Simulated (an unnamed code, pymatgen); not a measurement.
# What cell gives these lines?

The list is the powder pattern of one crystalline phase, taken with Co Kα1 X-rays, λ = 1.78896 Å. Its formula is Ni5Au. Its calculated density is 11.64 g/cm³.

Simulated with pymatgen: kinematic powder X-ray diffraction, neutral independent atoms without anomalous dispersion, Lorentz-polarisation factor of an unpolarised beam without monochromator; no thermal factor. Listed are lines of intensity 0.1 or more between 10° and 80°.

2θ in degrees (relative intensity): 27.402 (21), 31.745 (17), 45.509 (52), 53.943 (100), 56.551 (22), 73.179 (5.3), 75.405 (6.8)

**Task.** Index the lines, give the cell and say what the absences tell of the space group.

Take 1/d² = (2 sin θ/λ)² for each line. The values are whole multiples N of one number, 0.023373 Å⁻², so the metric is cubic with N = h² + k² + l².

```
2θ (°)  1/d² (Å⁻²)   N  hkl  a = d√N (Å)
27.402     0.07012   3  111       6.5411
31.745     0.09349   4  200       6.5410
45.509     0.18698   8  220       6.5411
53.943     0.25710  11  311       6.5410
56.551     0.28047  12  222       6.5410
73.179     0.44408  19  331       6.5410
75.405     0.46745  20  420       6.5410
```

Cell: a = 6.5410 Å; volume 279.9 Å³.

All indices obey h, k, l all odd or all even, so the lattice is face-centred (F). The space group sets no further condition on zones or rows. Absences alone leave F23, Fm-3, F432, F-43m and Fm-3m; intensities must choose among them.

Z = ρV/(1.6605 M) = 11.64 × 279.9/(1.6605 × 490.43) = 4.00, so Z = 4.

The structure behind the pattern is Ni₅Au in F-43m (no. 216):

| site | atom | x | y | z |
| --- | --- | --- | --- | --- |
| 4a | Au | 0 | 0 | 0 |
| 4d | Ni | 1/4 | 1/4 | 3/4 |
| 16e | Ni | 0.8754 | 0.3754 | 0.8754 |

A made-up structure: cell and coordinates come from a PBEsol relaxation of a made-up starting structure.

What the underlying runs cost (Ni5Au), all on 4 threads of Intel Xeon Platinum 8488C (Sapphire Rapids), shared host:

| program | run | level | atoms | k-mesh | cutoff | wall time |
| --- | --- | --- | --- | --- | --- | --- |
| pymatgen | X-ray powder pattern | – | – | – | – | 2.1 s |
| unnamed code | cell relaxation | PBEsol, spin-polarised | 6 | 8×8×8 | 420 eV | 63 s |

[Logs are printed without paths, hosts, clocks, repeated set-up lines and the standing remarks that a program may print on its own settings, such as how far it seeks lower states.]

[A formula made up here can match a known compound.]
